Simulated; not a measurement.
# Bands, cutoff and cost in G0W0 for Zn3Sb4O6F6 (I-43m)

How do accuracy and time trade against each other in G0W0 on Zn3Sb4O6F6 (I-43m)?

Main program and level: unnamed code; G0W0 on PBE, plane waves, PAW; PAW set soft_1.

## 1. The starting structure

It takes space group I-43m (No. 217, cubic). The conventional cell has a = 8.129 Å, b = 8.129 Å, c = 8.129 Å, α = 90.00°, β = 90.00°, γ = 90.00°. Nearest to Zn lie 2 O at 2.02 Å and 4 F at 2.03 Å. Sb has 3 O at 2.01 Å nearest. Nearest to O lie 2 Sb at 2.01 Å and 1 Zn at 2.02 Å. Nearest to F lie 2 Zn at 2.03 Å. Farther neighbours and most contacts between anions are not listed.

Geometry: measured cell, ions relaxed with PBE. The runs that relaxed it are not among those shown. Spin-orbit coupling is left out unless a step names it.

## 2. 166 empty bands, screening to 42 eV

G0W0 replaces the xc potential by the self-energy, built once from these orbitals. Only a window of levels is corrected, while the sums run over the empty bands that the input names. This step takes PAW set soft_1 files.

The input, input.yaml:

```yaml
crystal:
  lattice:
    - [-4.06455, 4.06455, 4.06455]
    - [4.06455, -4.06455, 4.06455]
    - [4.06455, 4.06455, -4.06455]
  atoms:
    - { symbol: Zn, position: [0.0, 0.5, 0.5] }
    - { symbol: Zn, position: [0.5, 0.0, 0.5] }
    - { symbol: Zn, position: [0.5, 0.5, 0.0] }
    - { symbol: Sb, position: [0.3263421628, 0.0, 0.0] }
    - { symbol: Sb, position: [0.0, 0.0, 0.3263421628] }
    - { symbol: Sb, position: [0.0, 0.3263421628, 0.0] }
    - { symbol: Sb, position: [0.6736578372, 0.6736578372, 0.6736578372] }
    - { symbol: O, position: [0.0, 0.7488176488, 0.7488176488] }
    - { symbol: O, position: [0.2511823512, 0.0, 0.2511823512] }
    - { symbol: O, position: [0.0, 0.2511823512, 0.2511823512] }
    - { symbol: O, position: [0.7488176488, 0.0, 0.7488176488] }
    - { symbol: O, position: [0.2511823512, 0.2511823512, 0.0] }
    - { symbol: O, position: [0.7488176488, 0.7488176488, 0.0] }
    - { symbol: F, position: [0.25, 0.75, 0.5] }
    - { symbol: F, position: [0.75, 0.25, 0.5] }
    - { symbol: F, position: [0.5, 0.25, 0.75] }
    - { symbol: F, position: [0.5, 0.75, 0.25] }
    - { symbol: F, position: [0.75, 0.5, 0.25] }
    - { symbol: F, position: [0.25, 0.5, 0.75] }
kpoints:
  mp_grid: { grid: [4, 4, 4] }
hamiltonian:
  xc: pbe
  pseudopotentials: { kind: paw, paw: { folder: soft_1 } }
scf:
  occupations: { method: fixed }
gw:
  n_empty_bands: 166
  ecut_chi: 42
  qp_bands: [v4, c4]
  qp_kpoints: band_edges
  screening: { model: contour_deformation }
```

Command:

```console
> dft run input.yaml --threads 2 --pin off --max-ram 92160MiB --backend cuda --events-out ev --progress --plain --runs-dir out --devices 1 --max-vram 13GiB
```

Numbers of over 12 decimals in the logs are rounded to 6 here.

The log of the run:

```text
GPUs: using 1 of 1 available (devices: 1).
Engine: dft, x86_64-unknown-linux-gnu
Pseudopotentials: kind: paw
Pseudopotential: Zn, paw, valence charge 12, recommended cutoff 420 eV (normal), soft_1/Zn.paw
Pseudopotential: Sb, paw, valence charge 15, recommended cutoff 420 eV (normal), soft_1/Sb.paw
Pseudopotential: O, paw, valence charge 6, recommended cutoff 420 eV (normal), soft_1/O.paw
Pseudopotential: F, paw, valence charge 7, recommended cutoff 420 eV (normal), soft_1/F.paw
Functional definition: PBE
  parameter kappa = 0.804
  parameter beta = 0.066725
  exchange = pbe_x(kappa = kappa, mu = beta*pi^2/3)
  correlation = pbe_c(beta = beta)
device memory: the entry about to start is reckoned to put 3.5 GiB on a device that reports 47.6 GiB free (of which the cap on the GPU budget leaves the run 13.0 GiB)
GPU FFT provider: cuFFT
GPU libraries: cuBLAS 13.8.2, cuFFT 12.4.0, cuSOLVER 12.3.4
Crystal: 19 atoms, lattice volume = 268.595 Å³
Basis set: ecut = 420 eV, 5281 PW (Γ)
Bands: 106, of which v1, the nominal top of the filled ones, is band 87 counted from 1 (86 counted from 0)
Symmetry: 24 space group operations
Space group: I-43m (ITA 217), of the structure as read, at distance tolerance 6.5e-5 Å
k-points: 8 of 64 (time reversal used)
Non-local potential: Zn, projectors of the file, l = 0: 2, l = 1: 2, l = 2: 3, l = 3: 1
Non-local potential: Sb, projectors of the file, l = 0: 2, l = 1: 2, l = 2: 2, l = 3: 1
Non-local potential: O, projectors of the file, l = 0: 2, l = 1: 2, l = 2: 1
Non-local potential: F, projectors of the file, l = 0: 2, l = 1: 2, l = 2: 1
PAW form: soft (Blöchl's): semilocal exchange-correlation on the pseudo side does not see the compensation charge
PAW one-centre angular grid: Zn, 590 points (default); XC on 64 Gauss nodes
PAW one-centre angular grid: Sb, 590 points (default); XC on 64 Gauss nodes
PAW one-centre angular grid: O, 110 points (default); XC on 64 Gauss nodes
PAW one-centre angular grid: F, 110 points (default); XC on 64 Gauss nodes
Initial density: superposition of atomic densities (chi_scale 0.1, normalization cell, long waves kept (reshape's long-wave potential 0.30 eV rms))
Initial wavefunctions: pseudopotential atomic-orbital guess
GPU buffer pool allocated for 110592 grid points (all kernels)
GPU transforms: local potential and band sums: pruned to the plane-wave sphere, on 48×48×48
Functional: x = pbe(κ = 0.804, μ = 0.219515), c = pbe(β = 0.066725)
SCF iter   1: F=—  HF=-44169.890080 eV  |F-HF|=—  |Δ(HF+E_count)|=         —  Δρ=1.78e-1  dr2=7.51e1  ethr=3.10e-3  ⟨swp⟩=4.0  Hψ=3077  notcnv=0  defer=124
preconditioner: auto → Resta (q_TF=auto, 2.538 Å⁻¹)  ε∞=4.9  [insulator: Δε(μ)=0.823 eV  Ē_g=13.291 eV  n_scr=78 (ndim 8)  ℏωp=26.2 eV  f_vac=0.021  ε∞_Penn≈4.9]
SCF iter   2: F=—  HF=-44154.572603 eV  |F-HF|=—  |Δ(HF+E_count)|=    1.53e1  Δρ=7.45e-2  dr2=7.81e0  ethr=3.10e-3  ⟨swp⟩=3.8  Hψ=2033  notcnv=0  defer=132
SCF iter   3: F=—  HF=-44152.611467 eV  |F-HF|=—  |Δ(HF+E_count)|=    1.96e0  Δρ=2.64e-2  dr2=1.73e0  ethr=3.10e-3  ⟨swp⟩=2.0  Hψ=1543  notcnv=0  defer=121
SCF iter   4: F=—  HF=-44152.208109 eV  |F-HF|=—  |Δ(HF+E_count)|=   4.03e-1  Δρ=8.24e-3  dr2=2.12e-1  ethr=9.93e-4  ⟨swp⟩=2.0  Hψ=1403  notcnv=0  defer=133
SCF iter   5: F=—  HF=-44152.209426 eV  |F-HF|=—  |Δ(HF+E_count)|=   1.32e-3  Δρ=4.79e-3  dr2=3.51e-2  ethr=1.22e-4  ⟨swp⟩=2.9  Hψ=1190  notcnv=0  defer=136
SCF iter   6: F=—  HF=-44152.189070 eV  |F-HF|=—  |Δ(HF+E_count)|=   2.04e-2  Δρ=2.28e-3  dr2=8.49e-3  ethr=2.02e-5  ⟨swp⟩=2.0  Hψ=1408  notcnv=0  defer=136
SCF iter   7: F=—  HF=-44152.186896 eV  |F-HF|=—  |Δ(HF+E_count)|=   2.17e-3  Δρ=4.54e-4  dr2=5.39e-4  ethr=4.88e-6  ⟨swp⟩=2.0  Hψ=1177  notcnv=0  defer=136
SCF iter   8: F=—  HF=-44152.187438 eV  |F-HF|=—  |Δ(HF+E_count)|=   5.42e-4  Δρ=3.20e-4  dr2=2.19e-4  ethr=3.10e-7  ⟨swp⟩=2.0  Hψ=1262  notcnv=0  defer=136
SCF iter   9: F=—  HF=-44152.187442 eV  |F-HF|=—  |Δ(HF+E_count)|=   3.54e-6  Δρ=1.07e-4  dr2=2.26e-5  ethr=1.26e-7  ⟨swp⟩=2.0  Hψ=1253  notcnv=0  defer=102
SCF iter  10: F=—  HF=-44152.187448 eV  |F-HF|=—  |Δ(HF+E_count)|=   5.92e-6  Δρ=2.65e-5  dr2=1.16e-6  ethr=1.30e-8  ⟨swp⟩=2.0  Hψ=1280  notcnv=0  defer=102
SCF iter  11: F=—  HF=-44152.187449 eV  |F-HF|=—  |Δ(HF+E_count)|=   1.74e-6  Δρ=1.12e-5  dr2=2.44e-7  ethr=6.67e-10  ⟨swp⟩=2.0  Hψ=1427  notcnv=0  defer=102
SCF iter  12: F=-44152.187449 eV  HF=-44152.187449 eV  |F-HF|=1.44e-8  |Δ(HF+E_count)|=   1.42e-7  Δρ=1.93e-6  dr2=1.25e-8  ethr=5.75e-11  ⟨swp⟩=13.0  Hψ=4002  notcnv=0
SCF 1 converged in 12 iterations: F = -44152.187449 eV  dr2 = 1.25e-8
  greatest PAW one-centre occupation: 0.997 electrons in one spin orbital (limit 2), on the Sb atom at site 4 (counted from 0), in its partial waves of l = 2
device memory: the entry about to start is reckoned to put 4.1 GiB (of the 4.3 GiB reckoned in all, the device holds 0.1 GiB already) on a device that reports 43.2 GiB free (of which the cap on the GPU budget leaves the run 12.9 GiB)
NSCF: frozen V_eff on 8 k-points
the band table was solved once the SCF had ended and its energy, with any forces and stress, was formed, with the checks that follow a solve (3362 applications of the Hamiltonian). They found nothing against the state; the energy, forces and stress were not computed again (output.eigenvalues in the input reference)
device memory: the entry about to start is reckoned to put 3.6 GiB on a device that reports 42.1 GiB free (of which the cap on the GPU budget leaves the run 13.0 GiB)
NSCF: frozen V_eff on 8 k-points
G₀W₀ screening: q 1/8
[... further progress lines ...]
SCF converged after 12 iterations
Free energy (F): -44152.187449 eV
Harris-Foulkes:  -44152.187449 eV  (|F-HF|=1.44e-8)
Internal energy: -44152.187449 eV  (E = F + TS)
E sigma→0 (E₀):  -44152.187449 eV
Fermi energy:    6.305358 eV
--- Per-component energies (eV) ---
  E_band       = -859.366496
  E_kinetic    = 3287.753011
  E_local      = -18301.211785  (includes V_loc(G=0)·N_el)
  E_nonlocal   = 4882.766269
  E_hartree    = 7158.096333
  E_xc         = -1520.458602
  E_vxc        = -1653.819435  (∫ρ·V_xc dr)
  E_paw        = -26080.114975  (= ΣΔE_a)
  E_vpaw       = -3391.057625  (= ΣTr[D̂ρ^β])
  E_aug_tail   = 0.008719  (compensation charges beyond the density's cutoff)
  E_ewald      = -13579.026419
  E_smearing   = -0.000000  (= −TS)
  E_closure    = -0.000000  (closes the sum)
  Σ components = -44152.187449   (vs F -44152.187449, Δ=0.00e0)
--- Band table (eV; the first three rows and the last of 8) ---
  k-point 0: bands = [... 83 lower, 5.6341, 6.1510, 6.3054, 6.3054, 10.3950, 10.3950, 11.0756, 11.0756, ... 15 higher]
  k-point 1: bands = [... 83 lower, 5.6921, 5.9147, 6.1326, 6.1797, 10.2466, 10.3600, 10.8742, 10.9945, ... 15 higher]
  k-point 2: bands = [... 83 lower, 5.6199, 5.6899, 5.7229, 6.0595, 10.0486, 10.3421, 10.6867, 10.9953, ... 15 higher]
  k-point 7: bands = [... 83 lower, 5.7889, 5.7889, 6.2541, 6.2541, 9.1249, 9.1249, 11.3703, 11.5182, ... 15 higher]
--- G₀W₀: contour deformation, 6 samples at zero and on the imaginary axis and 3 off it, 64 q-points, 166 empty bands' worth ---
  eigenvalues of the whole cell's RPA ε∞ on this k-mesh (on a slab, of 1 + 4πα/V) = 3.5856, 3.5856, 3.5856; static W/v taken at q = 0 is 0.278891
  bands read: the sum over 253 bands ends inside a degenerate multiplet in 2 slots, whose members it reads at an even weight; the widest, k=4: bands 252 to 254 (counted from 1) at 2/3 each
  gw.qp_kpoints: band_edges: 8 of 8 stored k-points solved, in 1 pass; an edge of the gap read off the rows below is read off those points alone
  `?` marks the rows in doubt; gw_qp.tsv's column doubts and the gw_qp event give each row's grounds
    ik  band        ε_KS         Σx   Σc(E_QP)       V_xc       Z   E_QP_lin       E_QP  E_QP is
     0    84      5.6341   -23.6183     3.2393   -19.6250  0.7881     4.8726     4.8801  root
     0    85      6.1510   -42.8034     6.1692   -34.0687  0.7773     3.4508     3.5855  root ?
     0    86      6.3054   -38.2250     5.6031   -30.6583  0.7787     4.2773     4.3418  root
     0    87      6.3054   -38.2250     5.6031   -30.6583  0.7787     4.2773     4.3418  root
     0    88     10.3950    -9.0015    -3.4534   -13.7185  0.8203    11.6785    11.6587  root
     0    89     10.3950    -9.0015    -3.4534   -13.7185  0.8203    11.6785    11.6587  root
     0    90     11.0756   -11.4451    -3.1212   -15.8090  0.8117    12.3381    12.3183  root
     0    91     11.0756   -11.4451    -3.1212   -15.8090  0.8117    12.3381    12.3183  root
     1    84      5.6921   -23.7065     3.2463   -19.7320  0.7883     4.9570     4.9638  root
     1    85      5.9147   -41.6816     6.1281   -33.0879  0.7749     3.3200     3.4491  root ?
     1    86      6.1326   -37.8991     5.6127   -30.3273  0.7773     4.1074     4.1735  root
     1    87      6.1797   -38.4716     5.6504   -30.7945  0.7778     4.0818     4.1530  root
     1    88     10.2466    -9.9618    -3.2483   -14.4128  0.8192    11.4662    11.4493  root
     1    89     10.3600    -9.8461    -3.3017   -14.3704  0.8183    11.6007    11.5825  root
     1    90     10.8742   -11.3265    -3.0824   -15.6281  0.8136    12.1115    12.0934  root
     1    91     10.9945   -10.8745    -3.1970   -15.3055  0.8138    12.2479    12.2286  root
     2    84      5.6199   -35.6464     5.3598   -28.4238  0.7754     3.6946     3.7571  root
     2    85      5.6899   -28.6836     4.2286   -23.4041  0.7810     4.6231     4.6391  root
     2    86      5.7229   -25.3516     3.5465   -20.9335  0.7866     4.8411     4.8513  root
     2    87      6.0595   -38.3631     5.6485   -30.6681  0.7771     3.9386     4.0131  root
     2    88     10.0486   -10.3986    -3.1145   -14.6555  0.8202    11.2053    11.1910  root
     2    89     10.3421   -10.4624    -3.1949   -14.8511  0.8167    11.5530    11.5359  root
     2    90     10.6867   -11.2103    -3.0546   -15.4533  0.8159    11.8915    11.8751  root
     2    91     10.9953   -10.2788    -3.3174   -14.8551  0.8157    12.2745    12.2541  root
     3    84      5.6352   -27.1348     3.8448   -22.2233  0.7843     4.5523     4.5686  root
     3    85      5.6841   -25.7784     3.6826   -21.2607  0.7848     4.8396     4.8490  root
[...]
7    84      5.7889   -23.1321     3.2165   -19.3470  0.7875     5.2163     5.2203  root
     7    85      5.7889   -23.1321     3.2165   -19.3470  0.7875     5.2163     5.2203  root
     7    86      6.2541   -39.9005     5.8051   -31.9102  0.7782     3.9839     4.0690  root
     7    87      6.2541   -39.9005     5.8051   -31.9102  0.7782     3.9839     4.0690  root
     7    88      9.1249    -9.3252    -3.0331   -13.3217  0.8290    10.0969    10.0884  root
     7    89      9.1249    -9.3252    -3.0331   -13.3217  0.8290    10.0969    10.0884  root
     7    90     11.3703   -10.2404    -3.2048   -14.4909  0.8225    12.4280    12.4159  root
     7    91     11.5182   -10.6523    -3.4630   -15.4722  0.8101    12.9028    12.8751  root
```

It took 27 s on 1 × NVIDIA H100 80GB HBM3 (shared by 6 runs) with 2 threads of AMD EPYC 7R13 (Zen 3), shared host; peak memory 1.5 GiB.

This step gave:

* bands summed: 253
* RPA ε∞ on this mesh (eigenvalues): 3.586, 3.586, 3.586
* plane waves in the screening matrix: 177
* q-points in the mesh: 64
* G0W0 gap on the mesh: 4.868 eV
* k of the valence top: -0.5, -0.5, -0.5
* k of the conduction bottom: -0.5, -0.5, -0.5
* starting gap on the mesh: 2.820 eV
* Z at the valence top: 0.7875
* Z at the conduction bottom: 0.8290
* least direct G0W0 gap on the computed points: 4.868 eV

The gap on the mesh goes from 2.82 eV to 4.87 eV, a correction of +2.05 eV, though a band edge has moved to another state.

## 3. 469 empty bands, screening to 84 eV

Bands and screening cutoff are moved together, since each hides the error of the other.

Edit input.yaml of step 2 so:

```diff
@@ -33,4 +33,4 @@
 gw:
-  n_empty_bands: 166
-  ecut_chi: 42
+  n_empty_bands: 469
+  ecut_chi: 84
   qp_bands: [v4, c4]
```

The log of the run:

```text
GPUs: using 1 of 1 available (devices: 1).
[...]
GPU FFT provider: cuFFT
GPU libraries: cuBLAS 13.8.2, cuFFT 12.4.0, cuSOLVER 12.3.4
Crystal: 19 atoms, lattice volume = 268.595 Å³
Basis set: ecut = 420 eV, 5281 PW (Γ)
Bands: 106, of which v1, the nominal top of the filled ones, is band 87 counted from 1 (86 counted from 0)
Symmetry: 24 space group operations
[...]
k-points: 8 of 64 (time reversal used)
[...]
GPU buffer pool allocated for 110592 grid points (all kernels)
[...]
SCF iter   1: F=—  HF=-44169.890080 eV  |F-HF|=—  |Δ(HF+E_count)|=         —  Δρ=1.78e-1  dr2=7.51e1  ethr=3.10e-3  ⟨swp⟩=4.0  Hψ=3077  notcnv=0  defer=124
[...]
SCF iter  12: F=-44152.187449 eV  HF=-44152.187449 eV  |F-HF|=1.44e-8  |Δ(HF+E_count)|=   1.42e-7  Δρ=1.93e-6  dr2=1.25e-8  ethr=5.75e-11  ⟨swp⟩=13.0  Hψ=4002  notcnv=0
SCF 1 converged in 12 iterations: F = -44152.187449 eV  dr2 = 1.25e-8
[...]
NSCF: frozen V_eff on 8 k-points
[...]
G₀W₀ screening: q 1/8
[... further progress lines ...]
SCF converged after 12 iterations
Free energy (F): -44152.187449 eV
[...]
Internal energy: -44152.187449 eV  (E = F + TS)
E sigma→0 (E₀):  -44152.187449 eV
Fermi energy:    6.305358 eV
[...]
--- Band table (eV; the first three rows and the last of 8) ---
  k-point 0: bands = [... 83 lower, 5.6341, 6.1510, 6.3054, 6.3054, 10.3950, 10.3950, 11.0756, 11.0756, ... 15 higher]
  k-point 1: bands = [... 83 lower, 5.6921, 5.9147, 6.1326, 6.1797, 10.2466, 10.3600, 10.8742, 10.9945, ... 15 higher]
  k-point 2: bands = [... 83 lower, 5.6199, 5.6899, 5.7229, 6.0595, 10.0486, 10.3421, 10.6867, 10.9953, ... 15 higher]
  k-point 7: bands = [... 83 lower, 5.7889, 5.7889, 6.2541, 6.2541, 9.1249, 9.1249, 11.3703, 11.5182, ... 15 higher]
[...]
0    84      5.6341   -23.6183     3.0855   -19.6250  0.7820     4.7157     4.7263  root
     0    85      6.1510   -42.8034     6.8837   -34.0687  0.7641     4.2416     4.3000  root
     0    86      6.3054   -38.2250     6.0760   -30.6583  0.7670     4.7812     4.8148  root
     0    87      6.3054   -38.2250     6.0760   -30.6583  0.7670     4.7812     4.8148  root
     0    88     10.3950    -9.0015    -3.8030   -13.7185  0.8179    11.3187    11.3091  root
     0    89     10.3950    -9.0015    -3.8030   -13.7185  0.8179    11.3187    11.3091  root
     0    90     11.0756   -11.4451    -3.3595   -15.8090  0.8068    12.0921    12.0800  root
     0    91     11.0756   -11.4451    -3.3595   -15.8090  0.8068    12.0921    12.0800  root
[...]
7    88      9.1249    -9.3252    -3.2949   -13.3217  0.8266     9.8308     9.8265  root
     7    89      9.1249    -9.3252    -3.2949   -13.3217  0.8266     9.8308     9.8265  root
     7    90     11.3703   -10.2404    -3.4003   -14.4909  0.8185    12.2279    12.2204  root
     7    91     11.5182   -10.6523    -3.7720   -15.4722  0.8061    12.5814    12.5661  root
```

Wall time 44 s (1 × NVIDIA H100 80GB HBM3 (shared by 6 runs) with 2 threads); peak memory 2.2 GiB.

This step gave:

* bands summed: 556
* RPA ε∞ on this mesh (eigenvalues): 3.606, 3.606, 3.606
* plane waves in the screening matrix: 459
* q-points in the mesh: 64
* G0W0 gap on the mesh: 4.808 eV
* k of the valence top: -0.5, -0.5, -0.5
* k of the conduction bottom: -0.5, -0.5, -0.5
* starting gap on the mesh: 2.820 eV
* Z at the valence top: 0.7811
* Z at the conduction bottom: 0.8266
* least direct G0W0 gap on the computed points: 4.808 eV

Against the run with 4×4×4 mesh, 166 empty bands, screening to 42 eV, PAW set soft_1 files, the gap moves by −0.06 eV.

## 4. 1010 empty bands, screening to 140 eV

Edit input.yaml of step 3 so:

```diff
@@ -33,4 +33,4 @@
 gw:
-  n_empty_bands: 469
-  ecut_chi: 84
+  n_empty_bands: 1010
+  ecut_chi: 140.0
   qp_bands: [v4, c4]
```

The log of the run:

```text
GPUs: using 1 of 1 available (devices: 1).
[...]
GPU FFT provider: cuFFT
GPU libraries: cuBLAS 13.8.2, cuFFT 12.4.0, cuSOLVER 12.3.4
Crystal: 19 atoms, lattice volume = 268.595 Å³
Basis set: ecut = 420 eV, 5281 PW (Γ)
Bands: 106, of which v1, the nominal top of the filled ones, is band 87 counted from 1 (86 counted from 0)
Symmetry: 24 space group operations
[...]
k-points: 8 of 64 (time reversal used)
[...]
0    91     11.0756   -11.4451    -3.5252   -15.8090  0.8048    11.9224    11.9143  root
[...]
7    88      9.1249    -9.3252    -3.4198   -13.3217  0.8254     9.7044     9.7016  root
     7    89      9.1249    -9.3252    -3.4198   -13.3217  0.8254     9.7044     9.7016  root
     7    90     11.3703   -10.2404    -3.5349   -14.4909  0.8162    12.0909    12.0858  root
     7    91     11.5182   -10.6523    -3.9487   -15.4722  0.8046    12.3995    12.3894  root
[key lines of the parts left out:]
SCF converged after 12 iterations
Free energy (F): -44152.187449 eV
Fermi energy:    6.305358 eV
```

Run time: 1.9 min. Hardware: 1 × NVIDIA H100 80GB HBM3 (shared by 6 runs) with 2 threads; peak memory 4.1 GiB; 3.1 min of CPU time.

This step gave:

```yaml
bands_summed: 1097
rpa_eps_infinity_on_this_mesh_eigenvalues: 3.591, 3.591, 3.591
plane_waves_in_the_screening_matrix: 959
g0w0_gap_on_the_mesh: 4.871 eV
k_of_the_valence_top: 0, 0, 0
k_of_the_conduction_bottom: -0.5, -0.5, -0.5
starting_gap_on_the_mesh: 2.820 eV
least_direct_g0w0_gap_on_the_computed_points: 4.902 eV
```

Against the run with 4×4×4 mesh, 469 empty bands, screening to 84 eV, PAW set soft_1 files, the gap moves by +0.06 eV.

[end of part 1 of 2]

[Paths, hosts, dates, memory and timing lines, banners, echoed tables and standing remarks are left out of the program output.]

[Logs are printed without paths, hosts, clocks, repeated set-up lines and the standing remarks that a program may print on its own settings, such as how far it seeks lower states.]

[Runs of the session that timed out or met a known fault of the program may be left out.]

[Cells called generated may have been cut or substituted from an entry of the Crystallography Open Database or the Materials Project.]

[Hosts, paths, dates, database ids (printed as entryN), source tags and the programs' standing remarks are cut or masked in the printed files.]
